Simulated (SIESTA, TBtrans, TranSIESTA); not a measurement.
## 2 layers of 2H-WS2 between Hf(111) leads, the lead typed as fcc: electron transport

Which level of theory is enough for the transmission of 2 layers of 2H-WS2 between Hf(111) leads, the lead typed as fcc? The current runs along the third cell vector; the first and last atoms are layers of the leads.

Calculated with SIESTA 5.4.2, TranSIESTA 5.4.2 and TBtrans 5.4.2; PBE, numerical atomic orbitals (DZP), PseudoDojo norm-conserving files converted to PSML; other levels are named step by step, in the first sound run; inputs show where later runs differ.

### Step 1. The starting structure

The cell holds 19 atoms: 13 Hf, 4 S and 2 W. Cell: a = 3.168 Å, b = 3.168 Å, c = 44.918 Å, α = 90.0°, β = 90.0°, γ = 60.0°. Regions: left electrode layer, 3 atoms (3 Hf); scattering region, 13 atoms (7 Hf, 4 S and 2 W); right electrode layer, 3 atoms (3 Hf). The structure's axis is c.

Coordinates:

```xyz
19
Lattice="3.1678 0.0000 0.0000 1.5839 2.7434 0.0000 0.0000 0.0000 44.9184" Properties=species:S:1:pos:R:3 pbc="T T T"
Hf    0.0000    0.0000    1.2933
Hf    1.5839    0.9145    3.8798
Hf    3.1678    1.8290    6.4663
Hf    0.0000    0.0000    9.0529
Hf    1.5839    0.9145   11.6394
Hf    3.1678    1.8290   14.2259
S     0.0000    0.0000   16.5259
W     1.5839    0.9145   18.0959
S     0.0000    0.0000   19.6659
S     1.5839    0.9145   22.6659
W     0.0000    0.0000   24.2359
S     1.5839    0.9145   25.8059
Hf    3.1678    1.8290   28.1059
Hf    0.0000    0.0000   30.6924
Hf    1.5839    0.9145   33.2790
Hf    3.1678    1.8290   35.8655
Hf    0.0000    0.0000   38.4520
Hf    1.5839    0.9145   41.0386
Hf    3.1678    1.8290   43.6251
```

### Step 2. Bulk run of the lead

The half-infinite leads enter through self-energies, which come from the Hamiltonian of one bulk principal layer. This run also gives the lead's Fermi level, to which the junction is matched.

ELEC.fdf

```
SystemLabel ELEC
NumberOfAtoms 3
NumberOfSpecies 3
%block ChemicalSpeciesLabel
  1 72 Hf
  2 16 S
  3 74 W
%endblock ChemicalSpeciesLabel
LatticeConstant 1.0 Ang
%block LatticeVectors
  3.167838 0.000000 0.000000
  1.583919 2.743429 0.000000
  0.000000 0.000000 7.759588
%endblock LatticeVectors
AtomicCoordinatesFormat Ang
%block AtomicCoordinatesAndAtomicSpecies
  0.000000 0.000000 1.293265 1
  1.583919 0.914476 3.879794 1
  3.167838 1.828952 6.466323 1
%endblock AtomicCoordinatesAndAtomicSpecies
XC.Functional GGA
XC.Authors PBE
PAO.BasisSize DZP
PAO.EnergyShift 0.01 Ry
PAO.SplitNorm 0.15
Mesh.Cutoff 300 Ry
ElectronicTemperature 300 K
Spin non-polarized
MaxSCFIterations 200
SCF.MustConverge true
SCF.DM.Tolerance 0.0001
SCF.H.Tolerance 0.001 eV
SCF.Mixer.Method Pulay
SCF.Mixer.Weight 0.05
SCF.Mixer.History 10
WriteMullikenPop 1
%block kgrid.MonkhorstPack
  8 0 0 0.0
  0 8 0 0.0
  0 0 12 0.0
%endblock kgrid.MonkhorstPack
Diag.ParallelOverK true
TS.HS.Save true
TS.DE.Save true
```

The run is started by

```sh
> OMP_NUM_THREADS=1 mpirun -n 4 siesta ELEC.fdf > dzp.lead.out
```

Output:

```text
[set-up: chosen lines alone; mixer, timer, moment and ruler lines and repeats of a warning are left out throughout]
                           *  WELCOME TO SIESTA  *
reinit: Reading from file ELEC.fdf
reinit: System Label: ELEC
Semicore shell(s) with  8 electrons included in the valence for Hf
Semicore shell(s) with  8 electrons included in the valence for W
%block PAO.Basis                 # Define Basis set
# WARNING: This information might be incomplete!
Hf                    5                    # Species label, number of l-shells
 n=5   0   1                         # n, l, Nzeta
   2.943
   1.000
 n=6   0   2                         # n, l, Nzeta
   7.138      5.323
   1.000      1.000
 n=5   1   1                         # n, l, Nzeta
   3.525
   1.000
 n=6   1   1                         # n, l, Nzeta
   7.138
   1.000
 n=5   2   2                         # n, l, Nzeta
   6.615      4.663
   1.000      1.000
S                     2                    # Species label, number of l-shells
 n=3   0   2                         # n, l, Nzeta
   4.449      3.085
   1.000      1.000
 n=3   1   2 P   1                   # n, l, Nzeta, Polarization, NzetaPol
   5.501      3.851
   1.000      1.000
W                     5                    # Species label, number of l-shells
 n=5   0   1                         # n, l, Nzeta
   2.777
   1.000
 n=6   0   2                         # n, l, Nzeta
   6.681      4.937
   1.000      1.000
 n=5   1   1                         # n, l, Nzeta
   3.293
   1.000
 n=6   1   1                         # n, l, Nzeta
   6.681
   1.000
 n=5   2   2                         # n, l, Nzeta
   5.647      3.913
   1.000      1.000
%endblock PAO.Basis
siesta: System type = bulk
initatomlists: Number of atoms, orbitals, and projectors:      3    57    96
redata: Spin configuration                          = none
redata: Mesh Cutoff                                 =   300.0000 Ry
redata: Max. number of SCF Iter                     =      200
Total number of electrons:    36.000000
siesta: k-grid: Number of k-points = 424
Attempting to read DM from file... Failed...
InitMesh: MESH = 30 x 30 x 90 = 81000
InitMesh: Mesh cutoff (required, used) =   300.000   330.489 Ry
[...]
iscf     Eharris(eV)        E_KS(eV)     FreeEng(eV)     dDmax    Ef(eV) dHmax(eV)
   scf:    1    -4597.516634    -4601.948154    -4601.955939  1.246864 -2.964502  4.299829
   scf:    2    -4602.210297    -4602.079971    -4602.087962  0.015028 -3.001088  3.993636
   scf:    3    -4603.463370    -4602.906000    -4602.918514  0.182614 -3.485189  0.038825
   scf:    4    -4602.906935    -4602.906510    -4602.918877  0.002633 -3.478375  0.027152
   scf:    5    -4602.907400    -4602.906968    -4602.919072  0.005294 -3.490506  0.010776
   scf:    6    -4602.906974    -4602.906971    -4602.919070  0.000069 -3.490459  0.011995
   scf:    7    -4602.906947    -4602.906960    -4602.919078  0.000343 -3.492095  0.004684
   scf:    8    -4602.906953    -4602.906956    -4602.919078  0.000124 -3.492578  0.002997
mix: Pulay -- inversion failed, > SVD [rank/size] 3 / 7
   scf:    9    -4602.906941    -4602.906949    -4602.919079  0.000108 -3.493111  0.000286
   scf:   10    -4602.906947    -4602.906948    -4602.919079  0.000011 -3.493167  0.000268
SCF Convergence by DM+H criterion
max |DM_out - DM_in|         :     0.0000106701
max |H_out - H_in|      (eV) :     0.0002684800
SCF cycle converged after 10 iterations
[...]
siesta: E_KS(eV) =            -4602.9069
[...]
Max    0.000002    constrained
[...]
siesta: Final energy (eV):
siesta:  Band Struct. =   -1070.554293
siesta:       Kinetic =    1175.836761
siesta:       Hartree =     573.959109
siesta:         Edftu =       0.000000
siesta:       Eso     =       0.000000
siesta:    Ext. field =       0.000000
siesta:         Exch. =   -1081.602287
siesta:         Corr. =     -79.787802
siesta:     Bulk bias =       0.000000
siesta:   Exch.-corr. =   -1161.390089
siesta:  Ion-electron =   -2652.260120
siesta:       Ion-ion =   -2539.052607
siesta:       Ekinion =       0.000000
siesta: D3 dispersion =       0.000000
siesta:         Total =   -4602.906948
siesta:         Fermi =      -3.493167
[...]
WARNING: BASIS_ENTHALPY and BASIS_HARRIS_ENTHALPY files are deprecated. They will be removed in future releases.
[...]
Mulliken Atomic Populations:
Atom #   charge [q] valence [e]  Species
     1    -0.000000   12.000000  Hf
     2     0.000000   12.000000  Hf
     3    -0.000000   12.000000  Hf
--------------------
 Total     0.000000
[...]
Job completed
Job completed
```

Wall time 13 s (4 MPI ranks of Arm Neoverse V1, shared host); peak memory 0.77 GiB.

This step gave:

```
free energy                                    : -4602.9191 eV
Fermi energy                                   : -3.493 eV
orbitals                                       : 57
largest coupling past the next principal layer : 0 eV
```

SIESTA lists orbital radii in bohr. The longest on the lead's atoms, 7.14 bohr, is 3.78 Å, so two such orbitals overlap up to 7.55 Å; the nearest atoms of layers two apart are 10.51 Å apart. The projectors of the pseudopotentials let the Hamiltonian reach a little farther than the overlap.

A principal layer may touch only the next one. The stored Hamiltonian has no element past the next layer.

### Step 3. Self-consistent junction, 0 V, case PBE, DZP

This step: PBE, numerical atomic orbitals (DZP), PseudoDojo norm-conserving files converted to PSML; open system by non-equilibrium Green functions (TranSIESTA 5.4.2).

The scattering region is made self-consistent with the leads attached; the density comes from a contour in the complex plane, and the charge is free to flow in or out.

DEV.fdf

```
SystemLabel DEV
NumberOfAtoms 19
NumberOfSpecies 3
%block ChemicalSpeciesLabel
  1 72 Hf
  2 16 S
  3 74 W
%endblock ChemicalSpeciesLabel
LatticeConstant 1.0 Ang
%block LatticeVectors
  3.167838 0.000000 0.000000
  1.583919 2.743429 0.000000
  0.000000 0.000000 44.918350
%endblock LatticeVectors
AtomicCoordinatesFormat Ang
%block AtomicCoordinatesAndAtomicSpecies
  0.000000 0.000000 1.293265 1
  1.583919 0.914476 3.879794 1
  3.167838 1.828952 6.466323 1
  0.000000 0.000000 9.052852 1
  1.583919 0.914476 11.639381 1
  3.167838 1.828952 14.225911 1
  0.000000 0.000000 16.525911 2
  1.583919 0.914476 18.095911 3
  0.000000 0.000000 19.665911 2
  1.583919 0.914476 22.665911 2
  0.000000 0.000000 24.235911 3
  1.583919 0.914476 25.805911 2
  3.167838 1.828952 28.105911 1
  0.000000 0.000000 30.692440 1
  1.583919 0.914476 33.278969 1
  3.167838 1.828952 35.865498 1
  0.000000 0.000000 38.452027 1
  1.583919 0.914476 41.038557 1
  3.167838 1.828952 43.625086 1
%endblock AtomicCoordinatesAndAtomicSpecies
XC.Functional GGA
XC.Authors PBE
PAO.BasisSize DZP
PAO.EnergyShift 0.01 Ry
PAO.SplitNorm 0.15
Mesh.Cutoff 300 Ry
ElectronicTemperature 300 K
Spin non-polarized
MaxSCFIterations 200
SCF.MustConverge true
SCF.DM.Tolerance 0.002
SCF.H.Tolerance 0.03 eV
TS.SCF.DM.Tolerance 0.0001
TS.SCF.H.Tolerance 2.205e-04 Ry
SCF.Mixer.Method Pulay
SCF.Mixer.Weight 0.05
SCF.Mixer.History 10
WriteMullikenPop 1
%block kgrid.MonkhorstPack
  8 0 0 0.0
  0 8 0 0.0
  0 0 2 0.0
%endblock kgrid.MonkhorstPack
%block TS.Elecs
  Left
  Right
%endblock TS.Elecs
%block TS.Elec.Left
  HS ELEC.TSHS
  DM-init bulk
  chemical-potential Left
  semi-inf-direction -A3
  electrode-position 1
  bulk true
  Eta 0.0001 eV
  Out-of-core true
  tbt.Out-of-core false
%endblock TS.Elec.Left
%block TS.Elec.Right
  HS ELEC.TSHS
  DM-init bulk
  chemical-potential Right
  semi-inf-direction +A3
  electrode-position end -1
  bulk true
  Eta 0.0001 eV
  Out-of-core true
  tbt.Out-of-core false
%endblock TS.Elec.Right
%block TS.ChemPots
  Left
  Right
%endblock TS.ChemPots
%block TS.ChemPot.Left
  mu V/2
  contour.eq
    begin
      C-Left
      T-Left
    end
%endblock TS.ChemPot.Left
%block TS.Contour.C-Left
  part circle
  from -100.0 eV + V/2 to -10 kT + V/2
  points 40
  method g-legendre
%endblock TS.Contour.C-Left
%block TS.Contour.T-Left
  part tail
  from prev to inf
  points 10
  method g-fermi
%endblock TS.Contour.T-Left
%block TS.ChemPot.Right
  mu -V/2
  contour.eq
    begin
      C-Right
      T-Right
    end
%endblock TS.ChemPot.Right
%block TS.Contour.C-Right
  part circle
  from -100.0 eV - V/2 to -10 kT - V/2
  points 40
  method g-legendre
%endblock TS.Contour.C-Right
%block TS.Contour.T-Right
  part tail
  from prev to inf
  points 10
  method g-fermi
%endblock TS.Contour.T-Right
TS.Elecs.Neglect.Principal true
TS.Contours.Eq.Pole 2.5 eV
%block TS.Contours.nEq
  neq
%endblock TS.Contours.nEq
%block TS.Contour.nEq.neq
  part line
  from -|V|/2 - 5 kT to |V|/2 + 5 kT
  delta 0.02 eV
  method mid-rule
%endblock TS.Contour.nEq.neq
Diag.ParallelOverK true
SaveElectrostaticPotential true
DM.UseSaveDM true
SolutionMethod transiesta
TS.Voltage 0 eV
TS.SCF.dQ.Converge false
TS.Contours.nEq.Eta 0.005 eV
```

The run is started by

```sh
> OMP_NUM_THREADS=1 mpirun -n 4 siesta DEV.fdf > dzp.scf0.out
```

Output:

```text
[set-up: chosen lines alone; mixer, timer, moment and ruler lines and repeats of a warning are left out throughout]
                           *  WELCOME TO SIESTA  *
reinit: Reading from file DEV.fdf
reinit: System Label: DEV
Semicore shell(s) with  8 electrons included in the valence for Hf
Semicore shell(s) with  8 electrons included in the valence for W
# WARNING: This information might be incomplete!
siesta: System type = bulk
initatomlists: Number of atoms, orbitals, and projectors:     19   337   552
redata: Spin configuration                          = none
redata: Mesh Cutoff                                 =   300.0000 Ry
redata: Max. number of SCF Iter                     =      200
Total number of electrons:   208.000000
siesta: k-grid: Number of k-points = 77
Electrode: Left has very few k-points in the semi-infinite direction, at least 20 is recommended.
ts: Voltage                                         =    0.0000 Volts
ts: Electronic temperature                          =  300.000000 K
ts: Solution method                                 =    BTD
ts:           >> Electrodes <<
ts: >> Left
ts:   Semi-infinite direction for electrode         = negative wrt. E3
ts:   Chemical shift                                =    0.000000 eV
ts:   Electronic temperature                        =  300.000000 K
ts:   Bulk H, S in electrode region                 =    T
ts: >> Right
ts:   Semi-infinite direction for electrode         = positive wrt. E3
ts:   Chemical shift                                =    0.000000 eV
ts:   Electronic temperature                        =  300.000000 K
ts:   Bulk H, S in electrode region                 =    T
ts:            >> Residual contour <<
ts:    Number of poles                              =   16
ts:          >> Equilibrium contour <<
 Left principal cell is perfect!
 Right principal cell is perfect!
Attempting to read DM, EDM from TSDE file... Failed...
Attempting to read DM from file... Failed...
transiesta: Initialization run using siesta
InitMesh: MESH = 30 x 30 x 480 = 432000
InitMesh: Mesh cutoff (required, used) =   300.000   315.600 Ry
[...]
iscf     Eharris(eV)        E_KS(eV)     FreeEng(eV)     dDmax    Ef(eV) dHmax(eV)
   scf:    1   -24592.363571   -25054.397775   -25054.442410  1.571309 -2.812437264.996337
   scf:    2    99422.620039    14483.596554    14483.557962  2.289333 -8.876314**********
   scf:    3   -23248.004820   -25223.885927   -25223.936146  2.179039 -2.813481117.570301
   scf:    4   -25123.052270   -25191.117513   -25191.159299  0.113804 -3.028153162.904630
   scf:    5   -25231.378675   -25265.738665   -25265.783639  0.127802 -3.212894 34.294358
   scf:    6   -25250.993962   -25262.999309   -25263.044900  0.064907 -3.224579 31.806741
   scf:    7   -25262.907161   -25267.217023   -25267.262157  0.048179 -3.239485 20.779189
   scf:    8   -25272.339080   -25270.554071   -25270.599100  0.032568 -3.265629 18.924257
   scf:    9   -25210.385293   -25251.723695   -25251.774724  0.075449 -3.571349 81.702925
   scf:   10   -25274.293225   -25264.364818   -25264.414686  0.024514 -3.567456 53.295947
   scf:   11   -24248.105309   -24967.333080   -24967.378246  0.270259 -3.836139322.541473
   scf:   12   -25357.919417   -25217.356096   -25217.401446  0.136717 -3.986433134.963703
[... 133 further cycles ...]
ts-scf:  118   -28060.152018   -28060.161028   -28060.161028  0.000536 -4.342601  0.030510
ts-q:         D        E1        C1        E2        C2         dQ
ts-q:   134.896    34.899     1.101    34.899     1.105  0.154E-02
ts-scf:  119   -28060.102475   -28060.132184   -28060.132184  0.001367 -4.342601  0.031291
ts-q:   134.896    34.899     1.101    34.899     1.105  0.183E-02
ts-scf:  120   -28060.165079   -28060.148472   -28060.148472  0.000746 -4.342601  0.019125
ts-q:   134.896    34.899     1.101    34.899     1.105  0.157E-02
ts-scf:  121   -28060.125934   -28060.137357   -28060.137357  0.000310 -4.342601  0.004732
ts-q:   134.896    34.899     1.101    34.899     1.105  0.154E-02
ts-scf:  122   -28060.133254   -28060.135325   -28060.135325  0.000157 -4.342601  0.004495
ts-q:   134.896    34.899     1.101    34.899     1.105  0.149E-02
ts-scf:  123   -28060.126218   -28060.130803   -28060.130803  0.000234 -4.342601  0.002418
ts-q:   134.896    34.899     1.101    34.899     1.105  0.150E-02
ts-scf:  124   -28060.121320   -28060.126055   -28060.126055  0.000227 -4.342601  0.001167
ts-q:   134.896    34.899     1.101    34.899     1.105  0.148E-02
ts-scf:  125   -28060.119788   -28060.122933   -28060.122933  0.000167 -4.342601  0.001680
ts-q:   134.896    34.899     1.101    34.899     1.105  0.148E-02
ts-scf:  126   -28060.126955   -28060.124941   -28060.124941  0.000216 -4.342601  0.001703
ts-q:   134.896    34.899     1.101    34.899     1.105  0.155E-02
ts-scf:  127   -28060.123296   -28060.124076   -28060.124076  0.000161 -4.342601  0.003394
ts-q:   134.896    34.899     1.101    34.899     1.105  0.150E-02
ts-scf:  128   -28060.118682   -28060.121411   -28060.121411  0.000145 -4.342601  0.001366
ts-q:   134.895    34.899     1.101    34.899     1.105  0.151E-02
ts-scf:  129   -28060.119877   -28060.120637   -28060.120637  0.000078 -4.342601  0.000940
SCF Convergence by DM+H criterion
max |DM_out - DM_in|         :     0.0000781367
max |H_out - H_in|      (eV) :     0.0009400773
     Q(TS) - Q(dev)          :     0.0015102665
SCF cycle converged after 129 iterations
[...]
siesta: E_KS(eV) =           -25275.4208
[...]
Max    1.744829    constrained
[...]
Max    1.744829    constrained
[...]
transiesta: Charge distribution, target =    208.00000
Total charge                  [Q]  :    208.00151
Device                        [D]  :    134.89547
Left                          [E1] :    34.89943
Left                 / device [C1] :     1.10129
Right                         [E2] :    34.89943
Right                / device [C2] :     1.10532
Other                         [O]  :      1.10057
Excess charge                [dQ]  :  1.51027E-03
[...]
siesta: Final energy (eV):
siesta:  Band Struct. =   -6050.005361
siesta:       Kinetic =    6636.051484
siesta:       Hartree =    3498.809431
siesta:         Edftu =       0.000000
siesta:       Eso     =       0.000000
siesta:    Ext. field =       0.000000
siesta:         Exch. =   -5845.332872
siesta:         Corr. =    -439.333335
siesta:     Bulk bias =       0.000000
siesta:   Exch.-corr. =   -6284.666207
siesta:  Ion-electron =  -15510.150232
siesta:       Ion-ion =  -13615.465254
siesta:       Ekinion =       0.000000
siesta: D3 dispersion =       0.000000
siesta:         Total =  -25275.420779
ts:         E-dN  =       0.000000
ts:     Band Stru =   -3862.474783
ts:       Kinetic =    4292.961631
ts:      Ion-elec =  -15951.760238
ts:         Total =  -28060.120637
siesta:         Fermi =      -4.342601
siesta: Atomic forces (eV/Ang):
siesta:      1    0.000000   -0.000000   -0.002264
siesta:      2   -0.000001   -0.000000    0.024895
siesta:      3   -0.000006   -0.000003   -0.535574
siesta:      4    0.000002   -0.000001    0.157799
siesta:      5    0.000002    0.000001    0.373742
siesta:      6   -0.000016   -0.000002   -0.713409
siesta:      7    0.000027    0.000018   -1.744829
siesta:      8   -0.000056   -0.000046    1.365350
siesta:      9    0.000026    0.000018    0.426319
siesta:     10   -0.000018    0.000002   -0.436425
siesta:     11    0.000036   -0.000009   -1.361623
siesta:     12   -0.000022   -0.000002    1.735355
siesta:     13    0.000024    0.000020    0.714605
siesta:     14   -0.000003   -0.000003   -0.374533
siesta:     15   -0.000002   -0.000001   -0.118492
siesta:     16    0.000002   -0.000001    0.007620
siesta:     17    0.000008    0.000005    0.463283
siesta:     18   -0.000002   -0.000000    0.000862
siesta:     19    0.000000   -0.000001    0.002664
siesta: ----------------------------------------
siesta:    Tot    0.000000   -0.000004   -0.014657
[...]
WARNING: BASIS_ENTHALPY and BASIS_HARRIS_ENTHALPY files are deprecated. They will be removed in future releases.
[...]
Mulliken Atomic Populations:
Atom #   charge [q] valence [e]  Species
     1    -0.000000   12.000000  Hf
     2    -0.000109   12.000109  Hf
     3    -0.000253   12.000253  Hf
     4    -0.001807   12.001807  Hf
     5     0.017500   11.982500  Hf
     6    -0.038688   12.038688  Hf
     7    -0.148866    6.148866  S
     8     0.226016   13.773984  W
     9    -0.054485    6.054485  S
    10    -0.054497    6.054497  S
    11     0.225935   13.774065  W
    12    -0.148871    6.148871  S
    13    -0.038509   12.038509  Hf
    14     0.017191   11.982809  Hf
    15    -0.002556   12.002556  Hf
    16     0.002864   11.997136  Hf
    17    -0.002400   12.002400  Hf
    18     0.000025   11.999975  Hf
    19    -0.000000   12.000000  Hf
--------------------
 Total    -0.001510
[...]
Job completed
Job completed
```

Wall time 11 min (4 MPI ranks); peak memory 1.2 GiB.

This step gave:

```yaml
orbitals: 337
excess_charge_of_the_open_region: 0.00151 e
```

The open region is not held to a fixed charge; it ends 0.0015 electron over neutrality, which is small. The largest force on an atom between the electrode layers and over 3 Å from them is 1.7 eV/Å, so this geometry lies well off its minimum at this level.

(Continued in part 2 of 4.)

[Logs are printed without paths, hosts, clocks, repeated set-up lines and the standing remarks that a program may print on its own settings, such as how far it seeks lower states.]

[Hosts, paths, dates, database ids (printed as entryN), source tags and the programs' standing remarks are cut or masked in the printed files.]

[The hand estimate by Mott's formula is printed only where it lies within 25 % of the full integral.]
